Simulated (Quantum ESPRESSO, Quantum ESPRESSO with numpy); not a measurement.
# BN (2H polytype, cell built by hand): band edges, effective masses and transport, part 5 of 5

How do electrons and holes move in BN (2H polytype, cell built by hand)? Find the band edges, their curvature and the transport coefficients against doping.

Quantum ESPRESSO 7.5; DFT PBEsol, scalar-relativistic, plane waves, GBRV ultrasoft pseudopotentials.

So far, gap on the ground-state mesh (eV): step 2 (a first look on a coarse mesh) 5.02; step 3 (relaxation) 4.95. The relaxed cell has a = 2.542, c = 4.205 Å (conventional setting).

### Step 7. Effective masses

The curvature is taken from levels at small steps around each extremum, in 13 directions and at two step lengths.

bands.in reads:

```
&CONTROL
  verbosity = 'high'
  calculation = 'bands'
  prefix      = 'x'
  outdir      = './tmp'
  pseudo_dir  = './pseudo'
/
&SYSTEM
  nbnd = 18
  ibrav       = 0
  nat         = 4
  ntyp        = 2
  ecutwfc     = 45.0
  ecutrho     = 270.0
  occupations = 'fixed'
/
&ELECTRONS
  diago_full_acc = .true.
  diago_thr_init = 1.0d-9
  conv_thr         = 1.0d-12
  mixing_beta      = 0.7
  electron_maxstep = 100
/
ATOMIC_SPECIES
 B      10.8100  B.upf
 N      14.0070  N.upf
CELL_PARAMETERS angstrom
     2.542223034    0.000000000    0.000000000
    -1.271111517    2.201629729    0.000000000
     0.000000000    0.000000000    4.205234747
ATOMIC_POSITIONS crystal
 B      0.333333333   0.666666667   0.000268595
 B      0.666666667   0.333333333   0.500268595
 N      0.333333333   0.666666667   0.374731405
 N      0.666666667   0.333333333   0.874731405
K_POINTS crystal
 106
   0.333333333  0.333333333  0.000000000 1
   0.349517628  0.325241186  0.000000000 1
   0.333333333  0.347349344  0.000000000 1
   0.333333333  0.333333333  0.026771356 1
   0.344777358  0.337522137  0.000000000 1
   0.344777358  0.317700505  0.000000000 1
   0.344777358  0.327611321  0.018930207 1
   0.344777358  0.327611321 -0.018930207 1
      [... 98 more points cut here ...]
```

Launch:

```bash
$ OMP_NUM_THREADS=1 mpirun -n 4 pw.x -nk 4 -in bands.in > bands.out
```

Log:

```text
[banner, memory and clock lines left out]
Program PWSCF v.7.5

     Atomic positions and unit cell read from directory:
     ./tmp/x.save/

     Message from routine setup:
     using ibrav=0 with symmetry is DISCOURAGED, use correct ibrav instead

     G-vector sticks info

     bravais-lattice index     =            0
     lattice parameter (alat)  =       4.8041  a.u.
     unit-cell volume          =     158.8345 (a.u.)^3
     number of atoms/cell      =            4
     number of atomic types    =            2
     number of electrons       =        16.00
     number of Kohn-Sham states=           18
     kinetic-energy cutoff     =      45.0000  Ry
     charge density cutoff     =     270.0000  Ry
     Exchange-correlation= SLA  PW   PSX  PSC
                           (   1   4  10   8   0   0   0)

     celldm(1)=   4.804105  celldm(2)=   0.000000  celldm(3)=   0.000000
     celldm(4)=   0.000000  celldm(5)=   0.000000  celldm(6)=   0.000000

     crystal axes: (cart. coord. in units of alat)
               a(1) = (   1.000000   0.000000   0.000000 )
               a(2) = (  -0.500000   0.866025   0.000000 )
               a(3) = (   0.000000   0.000000   1.654156 )

     reciprocal axes: (cart. coord. in units 2 pi/alat)
               b(1) = (  1.000000  0.577350 -0.000000 )
               b(2) = (  0.000000  1.154701  0.000000 )
               b(3) = (  0.000000 -0.000000  0.604538 )

     PseudoPot. # 1 for B  read from file:
     ./pseudo/B.upf
     Pseudo is Ultrasoft + core correction, Zval =  3.0
     Using radial grid of  781 points,  4 beta functions with:
                l(1) =   0
                l(2) =   0
                l(3) =   1
                l(4) =   1
     Q(r) pseudized with  8 coefficients,  rinner =    1.100   1.100   1.100

     PseudoPot. # 2 for N  read from file:
     ./pseudo/N.upf
     Pseudo is Ultrasoft + core correction, Zval =  5.0
     Using radial grid of  729 points,  4 beta functions with:
                l(1) =   0
                l(2) =   0
                l(3) =   1
                l(4) =   1
     Q(r) pseudized with  8 coefficients,  rinner =    0.900   0.900   0.900

     atomic species   valence    mass     pseudopotential
     B                 3.00    10.81000     B ( 1.00)
     N                 5.00    14.00700     N ( 1.00)

     12 Sym. Ops. (no inversion) found ( 6 have fractional translation)

   Cartesian axes

     site n.     atom                  positions (alat units)
         1        B      tau(   1) = (  -0.0000000   0.5773503   0.0004443  )
         2        B      tau(   2) = (   0.5000000   0.2886751   0.8275225  )
         3        N      tau(   3) = (  -0.0000000   0.5773503   0.6198644  )
         4        N      tau(   4) = (   0.5000000   0.2886751   1.4469426  )

   Crystallographic axes

     site n.     atom                  positions (cryst. coord.)
         1        B      tau(   1) = (  0.3333333  0.6666667  0.0002686  )
         2        B      tau(   2) = (  0.6666667  0.3333333  0.5002686  )
         3        N      tau(   3) = (  0.3333333  0.6666667  0.3747314  )
         4        N      tau(   4) = (  0.6666667  0.3333333  0.8747314  )

     number of k points=   106
                       cart. coord. in units 2pi/alat
        k(    1) = (   0.3333333   0.5773503   0.0000000), wk =   0.0188679
        k(    2) = (   0.3495176   0.5773503   0.0000000), wk =   0.0188679
        k(    3) = (   0.3333333   0.5935346   0.0000000), wk =   0.0188679
        k(    4) = (   0.3333333   0.5773503   0.0161843), wk =   0.0188679
        k(    5) = (   0.3447774   0.5887943   0.0000000), wk =   0.0188679
        k(    6) = (   0.3447774   0.5659062   0.0000000), wk =   0.0188679
        [...]

                       cryst. coord.
        k(    1) = (   0.3333333   0.3333333   0.0000000), wk =   0.0188679
        k(    2) = (   0.3495176   0.3252412   0.0000000), wk =   0.0188679
        k(    3) = (   0.3333333   0.3473493   0.0000000), wk =   0.0188679
        k(    4) = (   0.3333333   0.3333333   0.0267714), wk =   0.0188679
        k(    5) = (   0.3447774   0.3375221   0.0000000), wk =   0.0188679
        k(    6) = (   0.3447774   0.3177005   0.0000000), wk =   0.0188679
        [...]

     Dense  grid:    11897 G-vectors     FFT dimensions: (  25,  25,  48)

     Smooth grid:     6459 G-vectors     FFT dimensions: (  24,  24,  36)

     Dynamical RAM for                 wfc:       0.22 MB

     Dynamical RAM for     wfc (w. buffer):       0.22 MB

     Dynamical RAM for           str. fact:       0.36 MB

     Dynamical RAM for           local pot:       0.00 MB

     Dynamical RAM for          nlocal pot:       0.40 MB

     Dynamical RAM for                qrad:       0.75 MB

     Dynamical RAM for          rho,v,vnew:       1.23 MB

     Dynamical RAM for           G-vectors:       0.73 MB

     Dynamical RAM for          h,s,v(r/c):       0.06 MB

     Dynamical RAM for          <psi|beta>:       0.01 MB

     Dynamical RAM for                 psi:       0.44 MB

     Dynamical RAM for                hpsi:       0.44 MB

     Dynamical RAM for                spsi:       0.44 MB

     Dynamical RAM for      wfcinit/wfcrot:       0.45 MB

     Dynamical RAM for           addusdens:       2.18 MB

     The potential is recalculated from file :
     ./tmp/x.save/charge-density

     Starting wfcs are   16 randomized atomic wfcs +    2 random wfcs

     Band Structure Calculation
     Davidson diagonalization with overlap

     Computing kpt #:     1  of    27 on this pool

     Computing kpt #:     2  of    27 on this pool

     Computing kpt #:     3  of    27 on this pool

     Computing kpt #:     4  of    27 on this pool

     Computing kpt #:     5  of    27 on this pool

     Computing kpt #:     6  of    27 on this pool

     Computing kpt #:     7  of    27 on this pool

     Computing kpt #:     8  of    27 on this pool

     Computing kpt #:     9  of    27 on this pool

     Computing kpt #:    10  of    27 on this pool

     Computing kpt #:    11  of    27 on this pool

     Computing kpt #:    12  of    27 on this pool

     Computing kpt #:    13  of    27 on this pool

     Computing kpt #:    14  of    27 on this pool

     Computing kpt #:    15  of    27 on this pool

     Computing kpt #:    16  of    27 on this pool

[...]
Computing kpt #:    20  of    27 on this pool

     Computing kpt #:    21  of    27 on this pool

     Computing kpt #:    22  of    27 on this pool

     Computing kpt #:    23  of    27 on this pool

     Computing kpt #:    24  of    27 on this pool

     Computing kpt #:    25  of    27 on this pool

     Computing kpt #:    26  of    27 on this pool

     Computing kpt #:    27  of    27 on this pool

     ethr =  1.00E-09,  avg # of iterations = 29.0

     End of band structure calculation

          k = 0.3333 0.5774 0.0000 (   801 PWs)   bands (ev):

    -3.7309  -3.7309   1.9597   4.1052   4.1052   5.8251   5.8627   5.8627
    16.3005  24.8554  24.8554  25.0740  25.7663  25.7663  26.5200  26.5200
    31.7750  31.9679

          k = 0.3495 0.5774 0.0000 (   809 PWs)   bands (ev):

    -3.8334  -3.6384   1.9686   4.0099   4.1980   5.6996   5.8638   6.0059
    16.3126  24.7061  24.9620  24.9844  25.6277  25.9994  26.3817  26.6545
    31.6282  31.7844

          k = 0.3333 0.5935 0.0000 (   809 PWs)   bands (ev):

    -3.8293  -3.6423   1.9680   4.0202   4.1869   5.7111   5.8503   6.0090
    16.3127  24.7130  24.8952  25.0240  25.6877  25.9606  26.3684  26.6669
    31.5902  31.8400

          k = 0.3333 0.5774 0.0162 (   807 PWs)   bands (ev):

    -3.7299  -3.7299   1.9643   4.0805   4.0805   5.8136   5.8919   5.8919
    16.3208  24.7810  24.7810  25.0670  25.7682  25.7682  26.5744  26.5744
    31.7649  31.9462

     [... levels at further points cut ...]
          k = 0.0070-0.0070-0.0070 (   785 PWs)   bands (ev):

    -9.1187  -4.9001   0.3017   9.1974   9.2021  11.0619  11.3437  11.3484
    19.6775  19.6860  19.9309  20.8982  22.1361  23.2414  23.2461  27.4824
    32.5147  32.7495

     XML data file, pseudopotentials, collected wavefunctions
```

It took 4.8 s on 4 MPI ranks of Arm Neoverse V1, shared host; peak memory 0.08 GiB.

Numbers from this step:

- gap: 4.949 eV
- least direct gap at the extrema: 8.331 eV

Principal masses from central differences at 0.008 and 0.03 1/Å; none where several bands meet, where no mass tensor could be fitted or where the gap at the point is too small for a parabola; 0.04 and 0.08 1/Å away from Γ, extrapolated to zero step, since the plane-wave count jumps with k. Band extrema:

| band | point | k1 | k2 | k3 | valleys in the zone | degeneracy | E - E_VBM (eV) | direct gap there (eV) | m1 (m_e) | m2 (m_e) | m3 (m_e) | DOS mass of one valley (m_e) | conductivity mass (m_e) | non-parabolicity (1/eV) |
| --- | --- | --- | --- | --- | --- | --- | --- | --- | --- | --- | --- | --- | --- | --- |
| conduction | K | 0.3333 | 0.3333 | 0 | 2 | 1 | 4.949 | 10.44 | 0.3 | 0.499 | 0.499 | 0.421 | 0.409 | - |
| valence | Γ | 0 | 0 | 0 | 1 | 2 | 0 | 8.331 | - | - | - | - | - | - |

Cartesian directions of the cell. Directional masses, by row:

| band | point | branch from the edge | offset from the edge (eV) | m along 100 (m_e) | m along 010 (m_e) | m along 001 (m_e) | m along 110 (m_e) | m along 101 (m_e) | m along 011 (m_e) | m along 111 (m_e) |
| --- | --- | --- | --- | --- | --- | --- | --- | --- | --- | --- |
| conduction | K | 1 | 0 | 0.499 | 0.499 | 0.3 | 0.499 | 0.374 | 0.375 | 0.408 |
| valence | Γ | 1 | 0 | 1.34 | 1.34 | 1.27 | 1.34 | 1.3 | 1.3 | 1.31 |
| valence | Γ | 2 | 0 | 0.356 | 0.356 | 1.27 | 0.356 | 0.555 | 0.555 | 0.468 |

Band alignment, in eV, zero at the valence-band maximum:

|  | energy (eV) |
| --- | --- |
| conduction K | 4.95 |
| valence Γ | 0.00 |
| valence Γ | 0.00 |

The refined gap is 4.949 eV, within a few meV of the value on the ground-state mesh.

### Step 8. Boltzmann transport at constant relaxation time

Boltzmann transport with one relaxation time: doping only moves the chemical potential, and τ drops out of the Seebeck and Hall coefficients.

This step: DFT PBEsol, scalar-relativistic, plane waves, GBRV ultrasoft pseudopotentials (Quantum ESPRESSO with numpy post-processing).

This step gave:

* hole density-of-states mass at 300 K: 1.54 m_e, all valleys
* electron density-of-states mass at 300 K: 0.677 m_e, all valleys; rough where light
* gap used: 4.949 eV

Rigid bands, constant relaxation time; rows that the mesh does not resolve are left out; y agrees with x. Transport, by row, the first 40 of 46 rows:

| T (K) | doping (cm^-3, + holes) | mu - E_VBM (eV) | S x (uV/K) | S z (uV/K) | sigma/tau x (1/(Ω m s)) | sigma/tau z (1/(Ω m s)) | kappa_e/tau x (W/(m K s)) | kappa_e/tau z (W/(m K s)) | S² sigma/tau x (W/(m K² s)) | S² sigma/tau z (W/(m K² s)) | R_H, B along z (cm³/C) | Lorenz number (1e-8 V²/K²) | conductivity mass (m_e) | minority/majority carriers | mean S with tau ~ 1/DOS (uV/K) |
| --- | --- | --- | --- | --- | --- | --- | --- | --- | --- | --- | --- | --- | --- | --- | --- |
| 300 | -1.00e21 | 5.472 | -20 | -18 | 5.15e19 | 8.45e19 | 3.74e14 | 6.40e14 | 2.07e10 | 2.74e10 | -0.00624 | 2.47 | 0.451 | 5.60e-94 | -10.7 |
| 300 | -3.00e20 | 5.187 | -45 | -45.4 | 1.65e19 | 2.74e19 | 1.16e14 | 1.88e14 | 3.34e10 | 5.65e10 | -0.0207 | 2.32 | 0.42 | 1.20e-88 | -28.1 |
| 300 | -1.00e19 | 4.947 | -250.2 | -248.5 | 5.53e17 | 9.41e17 | 3.18e12 | 5.35e12 | 3.46e10 | 5.81e10 | -0.623 | 1.91 | 0.413 | 3.70e-83 | -205 |
| 300 | -3.00e18 | 4.912 | -350.2 | -348.6 | 1.66e17 | 2.83e17 | 9.37e11 | 1.57e12 | 2.03e10 | 3.43e10 | -2.08 | 1.87 | 0.413 | 4.90e-82 | -302.1 |
| 300 | -1.00e18 | 4.882 | -443.7 | -442.2 | 5.53e16 | 9.42e16 | 3.11e11 | 5.21e11 | 1.09e10 | 1.84e10 | -6.23 | 1.86 | 0.413 | 4.70e-81 | -394.8 |
| 300 | -1.00e17 | 4.822 | -641.6 | -640.2 | 5.53e15 | 9.42e15 | 3.10e10 | 5.20e10 | 2.28e9 | 3.86e9 | -62.3 | 1.85 | 0.413 | 4.80e-79 | -592.3 |
| 300 | 1.00e17 | 0.1596 | 745.3 | 745.2 | 3.29e15 | 2.14e15 | 1.78e10 | 1.20e10 | 1.83e9 | 1.19e9 | 101 | 1.81 | 0.968 | 4.80e-79 | 704.7 |
| 300 | 1.00e18 | 0.0999 | 547 | 546.9 | 3.30e16 | 2.14e16 | 1.78e11 | 1.20e11 | 9.86e9 | 6.41e9 | 10.1 | 1.82 | 0.968 | 4.70e-81 | 506.5 |
| 300 | 3.00e18 | 0.0711 | 452.5 | 452.5 | 9.89e16 | 6.43e16 | 5.35e11 | 3.60e11 | 2.03e10 | 1.32e10 | 3.36 | 1.82 | 0.967 | 5.20e-82 | 412.2 |
| 300 | 1.00e19 | 0.0386 | 349.5 | 349.7 | 3.30e17 | 2.15e17 | 1.80e12 | 1.21e12 | 4.04e10 | 2.63e10 | 1 | 1.83 | 0.965 | 4.40e-83 | 309.8 |
| 300 | 3.00e19 | 0.0062 | 257.2 | 257.7 | 9.96e17 | 6.46e17 | 5.53e12 | 3.73e12 | 6.59e10 | 4.29e10 | 0.329 | 1.87 | 0.961 | 4.20e-84 | 219 |
| 300 | 1.00e20 | -0.0385 | 161.8 | 164 | 3.35e18 | 2.17e18 | 1.97e13 | 1.33e13 | 8.76e10 | 5.83e10 | 0.0949 | 1.98 | 0.954 | 2.20e-85 | 127.8 |
| 300 | 3.00e20 | -0.1035 | 91 | 95.7 | 9.97e18 | 6.60e18 | 6.47e13 | 4.40e13 | 8.25e10 | 6.05e10 | 0.0292 | 2.18 | 0.956 | 6.00e-87 | 63.9 |
| 300 | 1.00e21 | -0.2382 | 45.5 | 51.7 | 3.14e19 | 2.27e19 | 2.27e14 | 1.69e14 | 6.50e10 | 6.07e10 | 0.00766 | 2.43 | 0.989 | 9.90e-90 | 23.2 |
| 600 | -1.00e21 | 5.468 | -39.9 | -41.2 | 5.13e19 | 8.56e19 | 7.27e14 | 1.22e15 | 8.17e10 | 1.45e11 | -0.00624 | 2.37 | 0.449 | 1.60e-47 | -23 |
| 600 | -3.00e20 | 5.179 | -85.6 | -85.3 | 1.64e19 | 2.70e19 | 2.14e14 | 3.56e14 | 1.20e11 | 1.97e11 | -0.0207 | 2.19 | 0.424 | 1.40e-44 | -56.9 |
| 600 | -1.00e20 | 5.042 | -152.9 | -151.7 | 5.52e18 | 9.19e18 | 6.64e13 | 1.11e14 | 1.29e11 | 2.11e11 | -0.0621 | 2.01 | 0.418 | 5.90e-43 | -116.7 |
| 600 | -3.00e19 | 4.949 | -245 | -243.3 | 1.66e18 | 2.78e18 | 1.89e13 | 3.16e13 | 9.96e10 | 1.64e11 | -0.207 | 1.9 | 0.416 | 1.20e-41 | -201.7 |
| 600 | -1.00e19 | 4.883 | -336 | -334.2 | 5.53e17 | 9.28e17 | 6.18e12 | 1.03e13 | 6.25e10 | 1.04e11 | -0.621 | 1.86 | 0.415 | 1.30e-40 | -290 |
| 600 | -3.00e18 | 4.817 | -438.5 | -436.6 | 1.66e17 | 2.79e17 | 1.84e12 | 3.08e12 | 3.19e10 | 5.32e10 | -2.07 | 1.84 | 0.415 | 1.50e-39 | -391.5 |
| 600 | -1.00e18 | 4.76 | -532.8 | -530.9 | 5.53e16 | 9.30e16 | 6.12e11 | 1.02e12 | 1.57e10 | 2.62e10 | -6.21 | 1.84 | 0.415 | 1.40e-38 | -485.4 |
| 600 | -1.00e17 | 4.64 | -731 | -729.2 | 5.53e15 | 9.30e15 | 6.12e10 | 1.02e11 | 2.96e9 | 4.94e9 | -62.1 | 1.84 | 0.415 | 1.40e-36 | -683.5 |
| 600 | 1.00e17 | 0.3717 | 831.7 | 839 | 3.29e15 | 2.20e15 | 3.67e10 | 2.69e10 | 2.28e9 | 1.55e9 | 90.6 | 1.9 | 0.963 | 1.40e-36 | 786.9 |
| 600 | 1.00e18 | 0.2525 | 633.3 | 640.6 | 3.29e16 | 2.20e16 | 3.67e11 | 2.69e11 | 1.32e10 | 9.02e9 | 9.06 | 1.9 | 0.963 | 1.40e-38 | 588.5 |
| 600 | 3.00e18 | 0.1955 | 538.8 | 546.1 | 9.88e16 | 6.60e16 | 1.10e12 | 8.09e11 | 2.87e10 | 1.97e10 | 3.02 | 1.9 | 0.963 | 1.50e-39 | 494 |
| 600 | 1.00e19 | 0.1322 | 435.4 | 442.8 | 3.29e17 | 2.20e17 | 3.68e12 | 2.70e12 | 6.24e10 | 4.31e10 | 0.903 | 1.91 | 0.962 | 1.40e-40 | 390.8 |
| 600 | 3.00e19 | 0.0726 | 341.8 | 349.4 | 9.87e17 | 6.61e17 | 1.11e13 | 8.18e12 | 1.15e11 | 8.07e10 | 0.299 | 1.93 | 0.962 | 1.40e-41 | 297.6 |
| 600 | 1.00e20 | 6.00e-4 | 241.9 | 250.3 | 3.28e18 | 2.21e18 | 3.81e13 | 2.81e13 | 1.92e11 | 1.39e11 | 0.088 | 1.98 | 0.963 | 1.10e-42 | 199 |
| 600 | 3.00e20 | -0.083 | 158.5 | 168.3 | 9.76e18 | 6.71e18 | 1.20e14 | 8.99e13 | 2.45e11 | 1.90e11 | 0.028 | 2.1 | 0.967 | 7.10e-44 | 118.1 |
| 600 | 1.00e21 | -0.2271 | 90.1 | 102.2 | 3.13e19 | 2.34e19 | 4.30e14 | 3.38e14 | 2.54e11 | 2.44e11 | 0.00759 | 2.32 | 0.983 | 1.30e-45 | 54.8 |
| 900 | -1.00e21 | 5.461 | -59.5 | -61.2 | 5.10e19 | 8.53e19 | 1.05e15 | 1.77e15 | 1.80e11 | 3.19e11 | -0.00624 | 2.29 | 0.451 | 6.40e-32 | -35 |
| 900 | -3.00e20 | 5.164 | -119.7 | -120 | 1.62e19 | 2.68e19 | 3.01e14 | 5.04e14 | 2.32e11 | 3.86e11 | -0.0207 | 2.07 | 0.428 | 9.90e-30 | -84 |
| 900 | -1.00e20 | 5.01 | -197.4 | -196.7 | 5.48e18 | 9.09e18 | 9.48e13 | 1.59e14 | 2.13e11 | 3.51e11 | -0.0622 | 1.93 | 0.422 | 2.20e-28 | -155.9 |
| 900 | -3.00e19 | 4.891 | -294.4 | -293.3 | 1.65e18 | 2.74e18 | 2.76e13 | 4.62e13 | 1.43e11 | 2.36e11 | -0.207 | 1.86 | 0.42 | 3.30e-27 | -249.2 |
| 900 | -1.00e19 | 4.799 | -387.1 | -385.9 | 5.50e17 | 9.16e17 | 9.09e12 | 1.52e13 | 8.24e10 | 1.36e11 | -0.621 | 1.84 | 0.419 | 3.30e-26 | -340.5 |
| 900 | -3.00e18 | 4.703 | -490.1 | -488.9 | 1.65e17 | 2.75e17 | 2.72e12 | 4.55e12 | 3.96e10 | 6.58e10 | -2.07 | 1.83 | 0.419 | 3.80e-25 | -443 |
| 900 | -1.00e18 | 4.617 | -584.6 | -583.3 | 5.50e16 | 9.17e16 | 9.04e11 | 1.52e12 | 1.88e10 | 3.12e10 | -6.21 | 1.83 | 0.419 | 3.40e-24 | -537.3 |
| 900 | -1.00e17 | 4.438 | -782.9 | -781.7 | 5.50e15 | 9.17e15 | 9.04e10 | 1.52e11 | 3.37e9 | 5.60e9 | -62.1 | 1.83 | 0.419 | 3.50e-22 | -735.6 |
| 900 | 1.00e17 | 0.6054 | 887.6 | 901.3 | 3.23e15 | 2.27e15 | 5.63e10 | 4.49e10 | 2.55e9 | 1.84e9 | 84.6 | 2 | 0.968 | 3.50e-22 | 837.3 |
| 900 | 1.00e18 | 0.4267 | 689.2 | 702.9 | 3.23e16 | 2.27e16 | 5.63e11 | 4.49e11 | 1.54e10 | 1.12e10 | 8.46 | 2.01 | 0.968 | 3.40e-24 | 638.9 |

Mean of the diagonal. Seebeck coefficient against p-type doping:

| p-type doping (cm^-3) | 300 K (μV/K) | 600 K (μV/K) | 900 K (μV/K) |
| --- | --- | --- | --- |
| 1.0e17 | 745 | 834 | 892 |
| 1.0e18 | 547 | 636 | 694 |
| 3.0e18 | 452 | 541 | 599 |
| 1.0e19 | 350 | 438 | 496 |
| 3.0e19 | 257 | 344 | 402 |
| 1.0e20 | 162 | 245 | 301 |
| 3.0e20 | 92.6 | 162 | 214 |
| 1.0e21 | 47.6 | 94.1 | 134 |

Density of states against energy, zero at the valence-band maximum; read off at these points:

| energy (eV) | density of states (states/eV/cell) |
| --- | --- |
| -1.50 | 0.733 |
| -1.25 | 0.606 |
| -1.00 | 0.486 |
| -0.75 | 0.378 |
| -0.50 | 0.261 |
| -0.25 | 0.157 |
| 0.00 | 0.0205 |
| 0.25 | 0 |
| 0.50 | 0 |
| 0.75 | 0 |
| 1.00 | 0 |
| 1.25 | 0 |
| 1.50 | 0 |
| 1.75 | 0 |
| 2.00 | 0 |
| 2.25 | 0 |
| 2.50 | 0 |
| 2.75 | 0 |
| 3.00 | 0 |
| 3.25 | 0 |
| 3.50 | 0 |
| 3.75 | 0 |
| 4.00 | 0 |
| 4.25 | 0 |
| 4.50 | 0 |
| 4.75 | 0 |
| 5.00 | 0.0205 |
| 5.25 | 0.0465 |
| 5.50 | 0.067 |
| 5.75 | 0.0940 |
| 6.00 | 0.119 |
| 6.25 | 0.146 |

Settings: bands on 18×18×8 points, 1203 star functions (5 a point), sums on 105×105×55; no shift of the gap.

The thermal density-of-states mass of electrons, 0.68 mₑ, agrees with 0.67 mₑ from the curvature and the valley count.

### Step 9. Results

* gap: 4.949 eV, indirect
* valence-band maximum: Γ
* conduction-band minimum: K
* electron masses (mₑ): 0.3, 0.499, 0.499
* electron valleys: 2
* hole masses along [100], from the top branch down (mₑ): 1.34, 0.356
* hole masses along [001], from the top branch down (mₑ): 1.27, 1.27
* Seebeck coefficient at 300 K, n-type 1e19 cm⁻³ (x, y, z): -250, -250, -248 µV/K
* Seebeck coefficient at 300 K, p-type 1e19 cm⁻³ (x, y, z): 350, 350, 350 µV/K

**Reading.** BN (2H polytype, cell built by hand) has an indirect gap of 4.95 eV at this level, from Γ to K, with conductivity masses of 0.41 mₑ (from the curvature) for electrons and 0.97 mₑ (thermal average) for holes. The conduction valley is anisotropic: its heaviest mass is 1.7 times its lightest. The valence top is 2-fold degenerate, so holes have several branches whose masses depend on direction. Between 1e17 and 1e18 cm⁻³ the Seebeck coefficient of holes falls by 198 µV/K, the (k/e) ln 10 = 198 µV/K a decade of a non-degenerate gas. The Lorenz number goes from 1.81 there (1.86 for one parabolic band at constant τ) to 2.43 at 1e21 cm⁻³, near the degenerate limit of 2.44, in 1e-8 V²/K². Semilocal functionals usually give gaps that are too small, and light masses that are too light along with them. The cell was built by hand with ideal stacking and relaxed free-standing, without a substrate.

[Launcher and loader lines and one remark on files are left out of these logs.]

[Logs are printed without paths, hosts, clocks, repeated set-up lines and the standing remarks that a program may print on its own settings, such as how far it seeks lower states.]

[Hosts, paths, dates, database ids (printed as entryN), source tags and the programs' standing remarks are cut or masked in the printed files.]
